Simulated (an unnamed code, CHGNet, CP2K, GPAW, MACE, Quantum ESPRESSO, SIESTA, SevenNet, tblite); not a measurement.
## 1T-MgBr2 antidot lattice, bare edges (41 atoms) in GPAW

Aim: run 1T-MgBr2 antidot lattice, bare edges (41 atoms) in GPAW and see how near its forces come to a plane-wave reference.

Method: the method is named at each step, in GPAW 26.7.0.

**1. Starting point**

The cell holds 41 atoms: 15 Mg and 26 Br. Cell: a = 15.280 Å, b = 13.233 Å, c = 15.000 Å, α = 90.0°, β = 90.0°, γ = 90.0°. It derives from MgBr2 (1T-MgBr2). 1T-MgBr2 (a = 3.82 Å), rectangular cell with x along the zigzag direction; 4 x 2 cells with a hole of radius 3.5 Å, 12 Å of vacuum; not relaxed, displaced by a Gaussian of 0.02 Å. Then every atom was moved at random, 0.03 Å r.m.s. a Cartesian component. Vacuum lies along c. The structure's axis is a.

The yardstick, on the same geometry:

* method: Kohn-Sham DFT, PBE, PAW, plane waves (unnamed code); cutoff 420 eV, Γ point, fermi-dirac smearing of 0.05 eV; PAW set soft_2
* r.m.s. force component: 0.2052 eV/Å
* longest force: 0.6469 eV/Å
* SCF cycles: 17
* time: 12 s on 8 threads of Arm Neoverse V2, shared host
* CPU time: 92 s

**2. PBE, LCAO dzp, h 0.2 Å**

Method: Kohn-Sham DFT, PBE, PAW, atomic orbitals (dzp).

run.py reads:

```python
import numpy as np
from ase.io import read
from gpaw import GPAW, FermiDirac

atoms = read("structure.xyz")
atoms.calc = GPAW(
    mode="lcao",
    basis="dzp",
    h=0.2,
    xc="PBE",
    kpts={"size": (1, 1, 1), "gamma": True},
    occupations=FermiDirac(0.05),
    maxiter=200,
    symmetry={"point_group": False},
    txt="gpaw.txt",
)
energy = atoms.get_potential_energy(force_consistent=True)
forces = atoms.get_forces()
print(f"energy {energy:.6f} eV")
print("forces (eV/A)")
for i, (a, f) in enumerate(zip(atoms, forces)):
    print(f"{i:4d} {a.symbol:2s} {f[0]:10.5f} {f[1]:10.5f} {f[2]:10.5f}")
print(f"Fermi level {atoms.calc.get_fermi_level():.4f} eV")
for k in range(len(atoms.calc.get_ibz_k_points())):
    for s in range(atoms.calc.get_number_of_spins()):
        e = atoms.calc.get_eigenvalues(kpt=k, spin=s)
        n = np.searchsorted(e, atoms.calc.get_fermi_level())
        print(f"k {k} spin {s} levels about the Fermi level:", np.round(e[max(n - 6, 0):n], 4).tolist(), "|", np.round(e[n:n + 6], 4).tolist())
```

structure.xyz reads:

```xyz
41
Lattice="15.28000 0.00000 0.00000 0.00000 13.23287 0.00000 0.00000 0.00000 15.00000" Properties=species:S:1:pos:R:3 pbc="T T T"
Mg 15.26518 13.22268 7.48200
Br 15.26610 2.22140 9.06120
Br 1.88555 1.09092 5.98440
Mg 1.88219 3.32238 7.54545
Br 1.96440 5.49310 9.02235
Br 0.03759 4.42401 6.01725
Mg 15.27496 6.61511 7.49535
Br 0.01497 8.78715 9.03180
Br 1.93628 7.68989 6.06345
Mg 1.90908 9.89938 7.47435
Br 1.95477 12.09696 9.02505
Br 15.25051 11.02986 5.97045
Mg 3.81725 13.19039 7.49775
Br 3.87745 2.21214 8.94990
Br 5.74925 1.11487 5.99970
Mg 5.72740 3.35916 7.50765
Br 3.81404 4.43275 6.02325
Mg 3.85759 6.62318 7.47975
Br 3.80564 8.79218 9.00855
Mg 5.67102 9.90110 7.46370
Br 5.73046 12.09378 9.01995
Br 3.80854 11.04468 6.01320
Mg 7.62166 13.23022 7.53855
Br 7.62625 2.24072 9.00810
Br 9.55581 1.05426 6.02835
Mg 9.59752 3.30001 7.51245
Mg 9.54236 9.87344 7.49400
Br 9.55107 12.09418 8.97990
Br 7.63068 11.06017 6.04905
Mg 11.48552 13.17703 7.54110
Br 11.49499 2.21955 8.96910
Br 13.39048 1.09714 6.00255
Mg 13.41401 3.33323 7.50990
Br 13.35533 5.49191 8.91780
Br 11.45282 4.42600 5.96490
Mg 11.48139 6.63814 7.51140
Br 11.46260 8.77247 9.00000
Br 13.42837 7.73699 5.93610
Mg 13.35014 9.92412 7.51260
Br 13.40652 12.22770 8.99580
Br 11.47513 11.02073 6.02190
```

Command:

```
$ OMP_NUM_THREADS=1 python run.py > output.txt
```

Log:

```text
energy -107.014344 eV
forces (eV/A)
   0 Mg    0.31758    0.12812    0.00273
   1 Br    0.10803   -0.06928    0.18654
   2 Br    0.08819    0.06002   -0.13283
   3 Mg    0.14194   -0.20319   -0.05372
   4 Br   -0.09539    0.05819    0.40442
   5 Br   -0.04244   -0.03843   -0.48402
   6 Mg    0.11866    0.04164    0.07957
   7 Br   -0.12690    0.12502    0.19511
   8 Br   -0.05087    0.13028   -0.76578
   9 Mg   -0.15416    0.14225    0.19898
  10 Br   -0.20714    0.03758    0.19265
  11 Br    0.10649   -0.11106   -0.14473
  12 Mg    0.01131    0.31177    0.02175
  13 Br   -0.24524   -0.06252    0.56941
  14 Br   -0.00684    0.01893   -0.31883
  15 Mg    0.33446    0.38825   -0.11990
  16 Br   -0.11569   -0.15574   -0.67462
  17 Mg    0.67578   -0.03518    0.14916
  18 Br   -0.05824    0.14904    0.58396
  19 Mg    0.40052   -0.52283    0.06414
  20 Br    0.02922   -0.02364    0.38999
  21 Br   -0.05670   -0.16000   -0.66367
  22 Mg   -0.00513    0.14055   -0.01267
  23 Br    0.12738   -0.08552    0.46508
[...]
33 Br    0.08129    0.11768    0.86730
  34 Br    0.12684   -0.06270   -0.41317
  35 Mg   -0.64810   -0.09252   -0.41801
  36 Br    0.21386    0.27371    0.70252
  37 Br   -0.16814    0.04559   -0.17168
  38 Mg    0.23955   -0.05295    0.06314
  39 Br   -0.03314   -0.44993    0.59884
  40 Br   -0.02378   -0.12162   -0.47798
Fermi level -0.5072 eV
k 0 spin 0 levels about the Fermi level: [-4.6433, -4.6304, -4.5212, -4.4751, -1.1417, -0.5214] | [-0.493, 0.2482, 0.2896, 0.9784, 1.1862, 1.2003]
```

gpaw.txt:

```text
Input parameters:
  mode=LCAO(),
  basis={'default': 'dzp'},
  h=0.2,
  kpts=MonkhorstPack(size=(1, 1, 1), gamma=True),
  maxiter=200,
  occupations=Occupations(name='fermi-dirac', width=0.05, fixmagmom=False),
  symmetry=Symmetry(point_group=False),
  xc=XC(name='PBE')
Unit cell  # Å
| periodic |         x |         y |         z |   lengths |    angles |
|----------|-----------|-----------|-----------|-----------|-----------|
|      yes | 15.280000 |  0.000000 |  0.000000 | 15.280000 | 90.000000 |
|      yes |  0.000000 | 13.232870 |  0.000000 | 13.232870 | 90.000000 |
|      yes |  0.000000 |  0.000000 | 15.000000 | 15.000000 | 90.000000 |
Number of symmetries: 1
Symmetry operations  # r_c * U_cc + t_c -> r_c
|   | kind |            matrix            |
|---|------|------------------------------|
| 0 |  E   |  1, 0, 0,  0, 1, 0,  0, 0, 1 |
BZ-sampling:
  Number of BZ points: 1
  Number of IBZ points: 1
  Monkhorst-Pack size: [1, 1, 1]
  Monkhorst-Pack shift: [0, 0, 0]
[... lines left out ...]
density mixing:
  MSR1-Mixer
occupation numbers:
  Fermi-Dirac:
    width: 0.0500  # eV
FastPoissonSolver using
    Stencil: 6*3+1=19 point O(h^6) finite-difference Laplacian
xc functional:
  name: PBE with 2 nearest neighbor stencil
interpolation: tri-quintic # 5. degree polynomial
convergence criteria:
- Maximum [total energy] change in last 3 cyles: 0.0005 eV / valence electron
- Maximum integral of absolute [dens]ity change: 0.0001 electrons / valence electron
- Maximum integral of absolute [eigenst]ate change: 4e-08 eV^2 / valence electron
maximum number of iterations: 200
SCF iterations
|iter     |      energy | eigst |  dens |
|---------|-------------|-------|-------|
|iter:   1| -108.267771 |      c|       |
|iter:   2| -108.005337 |      c| -1.40 |
|iter:   3| -107.105259 |      c| -1.43 |
|iter:   4| -107.713788 |      c| -2.00 |
|iter:   5| -106.961542 |      c| -1.99 |
|iter:   6| -106.948365 |      c| -2.61 |
|iter:   7| -106.946861c|      c| -2.82 |
|iter:   8| -106.946609c|      c| -3.01 |
|iter:   9| -106.946093c|      c| -3.50 |
|iter:  10| -106.946036c|      c| -3.75 |
|iter:  11| -106.946027c|      c| -4.30c|
Converged in 11 steps
Energy contributions relative to reference atoms: (reference = -1925203.114290)
Energy contributions:
  Kinetic:         348.217439
  Coulomb:        -309.528689
  Zero:              0.640697
  External:          0.000000
  Xc:             -146.207156
  Entropy:          -0.136634
  Spinorbit:         0.000000
  ----------------------------
  Free energy:    -107.014344
  Extrapolated:   -106.946027
dipole moment: (44.265275, 73.369656, 0.057167)  # |e|*Ang
Fermi level: -0.507
Eigenvalues  # (at kpt = [0.000, 0.000, 0.000])
| band index |      eig [eV] | occ [0-2] |
|------------|---------------|-----------|
|          0 |       -79.027 |     2.000 |
|        ... |               |           |
|        158 |        -4.702 |     2.000 |
|        159 |        -4.670 |     2.000 |
[...]
|        173 |         1.606 |     0.000 |
|        ... |               |           |
|        203 |         4.244 |     0.000 |
Gap: 0.028 eV
Transition (v -> c):
  (s=0, k=0, n=165, [0.00, 0.00, 0.00]) -> (s=0, k=0, n=166, [0.00, 0.00, 0.00])
No difference between direct/indirect transitions
```

Banners, paths, timers and routine set-up lines are dropped from the logs unmarked, and long logs keep their key lines alone; longer cuts are marked.

Against the reference:

```yaml
r_m_s_force_component: 0.2929 eV/Å
r_m_s_difference_of_force_components: 101.9 meV/Å
longest_difference_of_force_vectors: 238 meV/Å
force_difference_over_r_m_s_force: 49.65 %
slope_of_forces_against_the_reference_s: 1.395
correlation_of_force_components: 0.9776
```

This run lies far from the reference in forces at the same functional.

Length of the force difference by element (eV/Å):

```csv
element,atoms,mean,most
Br,26,0.19,0.24
Mg,15,0.11,0.24
```

Local excerpt of 12 atoms (numbers count through the whole input) about Br34, which bears the longest force; x, y, z are measured from there.

```csv
atom,x,y,z,distance (Å),bonds,Fx,Fy,Fz (eV/Å)
Br34,0.00,0.00,0.00,0.00,3,0.08,0.12,0.87
Mg33,0.06,-2.16,-1.41,2.58,6,-0.12,-0.32,-0.33
Mg36,-1.87,1.15,-1.41,2.61,4,-0.65,-0.09,-0.42
Mg7,1.92,1.12,-1.42,2.64,6,0.12,0.04,0.08
Br6,1.96,-1.07,-2.90,3.66,3,-0.04,-0.04,-0.48
Br35,-1.90,-1.07,-2.95,3.67,3,0.13,-0.06,-0.41
Br38,0.07,2.25,-2.98,3.73,3,-0.17,0.05,-0.17
Br31,-1.86,-3.27,0.05,3.76,3,-0.04,0.00,0.56
Br37,-1.89,3.28,0.08,3.79,3,0.21,0.27,0.70
Br2,1.91,-3.27,0.14,3.79,3,0.11,-0.07,0.19
Br8,1.94,3.30,0.11,3.83,3,-0.13,0.13,0.20
Br5,3.89,0.00,0.10,3.89,3,-0.10,0.06,0.40
```

Atoms are counted from 1 here, from 0 in the log.

Forces lie 50 % from the reference's.

**3. PBE, plane waves 350 eV**

Method: Kohn-Sham DFT, PBE, PAW, plane waves.

run.py: that of step 2 with these lines changed.

```diff
@@ -2,3 +2,4 @@
 from ase.io import read
-from gpaw import GPAW, FermiDirac
+from gpaw import GPAW, FermiDirac, PW
+from ase.parallel import parprint as print
 
@@ -6,5 +7,3 @@
 atoms.calc = GPAW(
-    mode="lcao",
-    basis="dzp",
-    h=0.2,
+    mode=PW(350),
     xc="PBE",
@@ -14,2 +13,3 @@
     symmetry={"point_group": False},
+    nbands=200,
     txt="gpaw.txt",
```

structure.xyz is that of step 2.

Command:

```
$ OMP_NUM_THREADS=1 mpirun -np 4 gpaw python run.py > output.txt
```

Log:

```text
energy -116.912094 eV
forces (eV/A)
   0 Mg    0.26274    0.11756   -0.00291
   1 Br    0.11347   -0.05150    0.01495
   2 Br    0.08263    0.05421    0.02586
   3 Mg    0.12736   -0.15989   -0.05227
   4 Br   -0.05757    0.05676    0.23372
   5 Br   -0.05251   -0.03830   -0.27302
[...]
38 Mg    0.21060   -0.05251    0.02100
  39 Br   -0.04898   -0.42868    0.38781
  40 Br   -0.03831   -0.13405   -0.26587
Fermi level -0.4717 eV
k 0 spin 0 levels about the Fermi level: [-4.6068, -4.5938, -4.4404, -4.4049, -1.148, -0.4835] | [-0.46, 0.2307, 0.2639, 0.9224, 1.0159, 1.2387]
```

gpaw.txt:

```text
Input parameters:
  mode=PW(ecut=350.0),
  kpts=MonkhorstPack(size=(1, 1, 1), gamma=True),
  maxiter=200,
  nbands=200,
  occupations=Occupations(name='fermi-dirac', width=0.05, fixmagmom=False),
[... lines left out ...]
  Converge bands: occupied
[... lines left out ...]
  Fermi-Dirac:
[... lines left out ...]
convergence criteria:
- Maximum [total energy] change in last 3 cyles: 0.0005 eV / valence electron
[... lines left out ...]
Converged in 21 steps
[... lines left out ...]
  Free energy:    -116.912094
[... lines left out ...]
Fermi level: -0.472
[... lines left out ...]
|        ... |               |           |
|        199 |         3.531 |     0.000 |
Gap: 0.023 eV
Transition (v -> c):
  (s=0, k=0, n=165, [0.00, 0.00, 0.00]) -> (s=0, k=0, n=166, [0.00, 0.00, 0.00])
No difference between direct/indirect transitions
```

Against the reference:

```yaml
r_m_s_force_component: 0.204 eV/Å
r_m_s_difference_of_force_components: 1.743 meV/Å
longest_difference_of_force_vectors: 4.423 meV/Å
force_difference_over_r_m_s_force: 0.8492 %
slope_of_forces_against_the_reference_s: 0.9939
correlation_of_force_components: 1
```

Against the first run (50 %), the force difference from the reference is 0.85 % (21 SCF steps against 11).

**4. PBE, LCAO sz(dzp), h 0.2 Å**

Method: Kohn-Sham DFT, PBE, PAW, atomic orbitals (sz(dzp)).

run.py: that of step 3 with these lines changed.

```diff
@@ -2,4 +2,3 @@
 from ase.io import read
-from gpaw import GPAW, FermiDirac, PW
-from ase.parallel import parprint as print
+from gpaw import GPAW, FermiDirac
 
@@ -7,3 +6,5 @@
 atoms.calc = GPAW(
-    mode=PW(350),
+    mode="lcao",
+    basis="sz(dzp)",
+    h=0.2,
     xc="PBE",
@@ -13,3 +14,2 @@
     symmetry={"point_group": False},
-    nbands=200,
     txt="gpaw.txt",
```

structure.xyz is that of step 3.

Command:

```
$ OMP_NUM_THREADS=1 python run.py > output.txt
```

Log:

```text
energy -91.222284 eV
forces (eV/A)
   0 Mg    0.41199    0.14848    0.06384
   1 Br    0.11869   -0.11302    0.35184
   2 Br    0.10408    0.08320   -0.28774
   3 Mg    0.22674   -0.28257   -0.10596
   4 Br   -0.10479    0.10349    0.59039
   5 Br   -0.05354   -0.04925   -0.67644
   6 Mg    0.17454    0.04045    0.11313
   7 Br   -0.14471    0.15602    0.36243
   8 Br   -0.05195    0.12892   -0.97095
   9 Mg   -0.18520    0.16856    0.22750
  10 Br   -0.27131    0.04873    0.35163
  11 Br    0.12036   -0.12143   -0.31426
  12 Mg    0.02691    0.41381    0.02122
  13 Br   -0.27965   -0.07032    0.75902
  14 Br   -0.00748    0.04491   -0.49872
  15 Mg    0.55967    0.71700   -0.14026
  16 Br   -0.09166   -0.16487   -0.87034
  17 Mg    1.08625   -0.04803    0.16420
  18 Br   -0.02975    0.14643    0.79704
  19 Mg    0.65600   -0.85767    0.05244
  20 Br    0.02901   -0.04243    0.58158
  21 Br   -0.06826   -0.18895   -0.87844
  22 Mg    0.02772    0.16231    0.00642
  23 Br    0.14075   -0.02758    0.64993
[...]
33 Br    0.08195    0.14890    1.07790
  34 Br    0.11466   -0.04230   -0.60927
  35 Mg   -1.06389   -0.11454   -0.47207
  36 Br    0.16891    0.29727    0.90917
  37 Br   -0.21898    0.04259   -0.35004
  38 Mg    0.29484   -0.04771    0.13109
  39 Br   -0.02851   -0.54461    0.79658
  40 Br   -0.05789   -0.14084   -0.67704
Fermi level -0.7448 eV
k 0 spin 0 levels about the Fermi level: [-4.7264, -4.6972, -4.6673, -4.6458, -1.3884, -0.761] | [-0.7286, 0.0964, 0.1273, 0.8649, 1.0101, 1.0529]
```

gpaw.txt:

```text
Input parameters:
  mode=LCAO(),
  basis={'default': 'sz(dzp)'},
  h=0.2,
  kpts=MonkhorstPack(size=(1, 1, 1), gamma=True),
  maxiter=200,
  occupations=Occupations(name='fermi-dirac', width=0.05, fixmagmom=False),
  symmetry=Symmetry(point_group=False),
  xc=XC(name='PBE')
Unit cell  # Å
| periodic |         x |         y |         z |   lengths |    angles |
[... lines left out ...]
  Fermi-Dirac:
[... lines left out ...]
convergence criteria:
- Maximum [total energy] change in last 3 cyles: 0.0005 eV / valence electron
[... lines left out ...]
Converged in 11 steps
[... lines left out ...]
  Free energy:     -91.222284
  Extrapolated:    -91.154264
dipole moment: (44.617896, 73.953943, 0.054973)  # |e|*Ang
Fermi level: -0.745
Eigenvalues  # (at kpt = [0.000, 0.000, 0.000])
| band index |      eig [eV] | occ [0-2] |
|------------|---------------|-----------|
|          0 |       -80.340 |     2.000 |
|        ... |               |           |
|        158 |        -4.743 |     2.000 |
|        159 |        -4.733 |     2.000 |
[...]
|        173 |         1.776 |     0.000 |
|        ... |               |           |
|        203 |         4.632 |     0.000 |
Gap: 0.032 eV
Transition (v -> c):
  (s=0, k=0, n=165, [0.00, 0.00, 0.00]) -> (s=0, k=0, n=166, [0.00, 0.00, 0.00])
No difference between direct/indirect transitions
```

Numbers from this run, and their distance from the reference:

* r.m.s. force component: 0.4121 eV/Å
* r.m.s. difference of force components: 226.1 meV/Å
* longest difference of force vectors: 656 meV/Å
* force difference over r.m.s. force: 110.2 %
* slope of forces against the reference's: 1.91
* correlation of force components: 0.9509

This is a coarse setting, run to see what it loses.

Against the first run (50 %), the force difference from the reference is 110 %, with 224 basis functions against 623: the smaller basis costs accuracy.

**5. PBE, LCAO dzp, h 0.25 Å**

Method: Kohn-Sham DFT, PBE, PAW, atomic orbitals (dzp).

run.py: that of step 4 with these lines changed.

```diff
@@ -7,4 +7,4 @@
     mode="lcao",
-    basis="sz(dzp)",
-    h=0.2,
+    basis="dzp",
+    h=0.25,
     xc="PBE",
```

structure.xyz is that of step 4.

Log:

```text
energy -106.188009 eV
forces (eV/A)
   0 Mg    0.31671    0.12573    0.00387
   1 Br    0.11189   -0.07707    0.17997
   2 Br    0.08491    0.05008   -0.12480
   3 Mg    0.13864   -0.20321   -0.05242
   4 Br   -0.08216    0.07007    0.41280
   5 Br   -0.04726   -0.03824   -0.49103
   6 Mg    0.11697    0.04122    0.07862
   7 Br   -0.10759    0.13236    0.18988
   8 Br   -0.03853    0.12375   -0.76953
   9 Mg   -0.15492    0.14989    0.20267
  10 Br   -0.20799    0.05472    0.19674
  11 Br    0.10552   -0.10356   -0.14898
[...]
36 Br    0.21904    0.26819    0.70078
  37 Br   -0.15984    0.03530   -0.16699
  38 Mg    0.24435   -0.05269    0.06483
  39 Br   -0.04709   -0.44601    0.59748
  40 Br   -0.02451   -0.12484   -0.47282
Fermi level -0.5068 eV
k 0 spin 0 levels about the Fermi level: [-4.6426, -4.6297, -4.5203, -4.4744, -1.1414, -0.521] | [-0.4925, 0.2483, 0.2897, 0.9788, 1.1859, 1.1999]
```

gpaw.txt:

```text
Input parameters:
  mode=LCAO(),
  basis={'default': 'dzp'},
  h=0.25,
  kpts=MonkhorstPack(size=(1, 1, 1), gamma=True),
  maxiter=200,
  occupations=Occupations(name='fermi-dirac', width=0.05, fixmagmom=False),
  symmetry=Symmetry(point_group=False),
  xc=XC(name='PBE')
[... lines left out ...]
  Fermi-Dirac:
[... lines left out ...]
convergence criteria:
- Maximum [total energy] change in last 3 cyles: 0.0005 eV / valence electron
[... lines left out ...]
Converged in 11 steps
[... lines left out ...]
  Free energy:    -106.188009
[... lines left out ...]
Fermi level: -0.507
[... lines left out ...]
|          0 |       -79.026 |     2.000 |
|        ... |               |           |
|        158 |        -4.701 |     2.000 |
|        159 |        -4.669 |     2.000 |
[...]
|        173 |         1.606 |     0.000 |
|        ... |               |           |
|        203 |         4.244 |     0.000 |
Gap: 0.028 eV
Transition (v -> c):
  (s=0, k=0, n=165, [0.00, 0.00, 0.00]) -> (s=0, k=0, n=166, [0.00, 0.00, 0.00])
No difference between direct/indirect transitions
```

Compared with the plane-wave run:

```yaml
r_m_s_force_component: 0.2933 eV/Å
r_m_s_difference_of_force_components: 102.4 meV/Å
longest_difference_of_force_vectors: 242.1 meV/Å
force_difference_over_r_m_s_force: 49.91 %
slope_of_forces_against_the_reference_s: 1.397
correlation_of_force_components: 0.9773
energy_less_the_same_level_run_s: 20.15 meV/atom
r_m_s_force_difference_from_the_same_level_run: 6.632 meV/Å
```

This is a coarse setting, run to see what it loses.

Against the first run (50 %), the force difference from the reference is 50 %: the change moves forces by 6.6 meV/Å r.m.s., so most of the difference comes from elsewhere.

[end of part 1 of 2]

[Also dropped from logs without a mark: logging warnings of Python, and SIESTA's first energy breakdown and zero terms.]

[Logs are printed without paths, hosts, clocks, repeated set-up lines and the standing remarks that a program may print on its own settings, such as how far it seeks lower states.]

[Hosts, paths, dates, database ids (printed as entryN), source tags and the programs' standing remarks are cut or masked in the printed files.]

[This study's Quantum ESPRESSO runs used version 7.5.]
